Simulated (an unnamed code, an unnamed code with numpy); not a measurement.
# BN (2H polytype, cell built by hand): Seebeck coefficient, 600 K against p-type doping, fitted and tested on a withheld row

System: BN (2H polytype, cell built by hand), 2 B and 2 N in the cell, space group P6_3mc. Cell as run: a = 2.543, b = 2.543, c = 4.207 Å, angles 90.0, 90.0, 120.0°, 4 atoms. From the study “BN (2H polytype, cell built by hand): band edges, effective masses and transport”.

Method: DFT r2SCAN, scalar-relativistic, plane waves, PAW; PAW set soft_1 (unnamed code). Settings shared by all rows: cutoff 600 eV. Semilocal functionals usually give gaps that are too small, and light masses that are too light along with them. The cell was built by hand with ideal stacking and relaxed free-standing, without a substrate.

Boltzmann transport in rigid bands with a constant relaxation time, without phonon drag. Mean of the diagonal.

Results; the value marked ? is withheld:

| p-type doping (cm⁻³) | Seebeck coefficient, 600 K (μV/K) |
| --- | --- |
| 1.000e17 | 830.5 |
| 1.000e18 | 632.1 |
| 3.000e18 | 537.5 |
| 1.000e19 | 434.2 |
| 3.000e19 | ? |
| 1.000e20 | 241.4 |
| 3.000e20 | 159.5 |
| 1.000e21 | 94.1 |

What Seebeck coefficient, 600 K should the row at p-type doping = 3.000e19 cm⁻³ hold? Fit a suitable law to the other rows.

**Law.** For a non-degenerate semiconductor the Seebeck coefficient moves by (k/e) ln 10 = 198 μV/K for each decade of carriers, a straight line in log10 n. Only rows with |S| over 200 μV/K (a picked bound, near the onset of degeneracy) and past any maximum of |S| are used. In symbols, S = c0 + c1 log10 n, with Seebeck coefficient, 600 K in μV/K.

**Fit.** Least squares on 5 rows: the means are 18.4954 for log10 n and 535.14 for the value; the sums about the means are Sxx = 5.00042 and Sxy = -982.654. So c1 = Sxy/Sxx = -196.514 and c0 = 535.14 − c1 × 18.4954 = 4169.75.

| p-type doping (cm⁻³) | log10 n | computed | fit | computed − fit |
| --- | --- | --- | --- | --- |
| 1.000e17 | 17 | 830.5 | 829.01 | 1.49 |
| 1.000e18 | 18 | 632.1 | 632.50 | -0.40 |
| 3.000e18 | 18.477 | 537.5 | 538.76 | -1.26 |
| 1.000e19 | 19 | 434.2 | 435.98 | -1.78 |
| 1.000e20 | 20 | 241.4 | 239.47 | 1.93 |

The slope is -197 μV/K a decade, 99 % of the non-degenerate 198.

**Prediction.** At p-type doping = 3.000e19 cm⁻³, log10 n = 19.477, so the law predicts 342.25 μV/K. The computed value is 340.8 μV/K, 1.45 below the prediction (0.4 % of it). The row lies between fitted rows, so this is an interpolation. The miss is about equal to the rms residual of the fit, 1.47.

Wall times in the study that this comes from, which may hold more runs than are used here (unnamed code, r2SCAN, BN, 4 atoms, cutoff 600 eV), all on 4 threads of AMD EPYC (Zen 3), shared host:

| run | k-mesh | dense mesh | runs | wall time |
| --- | --- | --- | --- | --- |
| SCF | 9×9×4 | – | 1 | 2.4 s |
| cell relaxation | 9×9×6 | – | 2 | 7.2 to 12 s each |
| SCF, dense-mesh levels and bands, from a saved state | 9×9×6 | 18×18×8 | 1 | 7.2 s |
| SCF and states at listed k-points, from a saved state | 9×9×6 | – | 1 | 4.9 s |

Each time is that of one step. Some steps read the files of earlier runs, which need not all be listed here.

[Hosts, paths, dates, database ids (printed as entryN), source tags and the programs' standing remarks are cut or masked in the printed files.]
